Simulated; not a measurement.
Computed results, one entry a study.

The stack of arsenene under 1T-HfS2, shifted by a third of the diagonal between two gates. The cell holds 5 atoms: 2 As, 2 S and 1 Hf. Cell: a = 3.597 Å, b = 3.597 Å, c = 44.972 Å, α = 90.0°, β = 90.0°, γ = 120.0°. Regions: layer 1: arsenene, 2 atoms (2 As); layer 2: 1T-HfS2, 3 atoms (2 S and 1 Hf). Vacuum lies along c. The calculation used plane-wave DFT, PBE-D3(BJ), built-in PAW (and 2 further levels or steps), with cutoff 420 eV, 60×60×1 k-mesh, Fermi-Dirac occupations, smearing width 0.05 eV, 2 layers, stack of arsenene under 1T-HfS2, shifted by a third of the diagonal, gates two, alike, added electrons 0, distance from the layer to a gate 5 Å in one of its runs. The gap with uncharged gates is 0.178 eV. The gate voltage at 6×10¹³ holes per cm² is -2.29 V and the gate voltage at 11×10¹³ electrons per cm² is +4.32 V. The total capacitance near 9×10¹³ electrons per cm² are 4.16 µF/cm². It took 11 runs, 51 min in all on 8 threads of Arm Neoverse N1, shared host (the runs of this entry). Putting 11×10¹³ electrons per cm² on the layer takes +4.32 V on the gates; how far the Fermi level moves against the bands is taken for single layers without spin and with an even electron count alone. Plates 5 Å apart on both sides would give 3.54 µF/cm² in vacuum; the computed total runs from 4.0 to 4.25 µF/cm². A value over that of the plates means that the screening charge has its centre outside the outer atoms; a low density of states works the other way. The program's warnings: xc potential rough in thin density. Spin-orbit coupling is left out, which matters for the bands of elements this heavy.

[Hosts, paths, dates, database ids (printed as entryN), source tags and the programs' standing remarks are cut or masked in the printed files.]

[Maps of the electrostatic potential energy from the program leave out the sawtooth potential of an applied field or a dipole correction, so their vacuum need not be flat; planar profiles and work functions include it.]
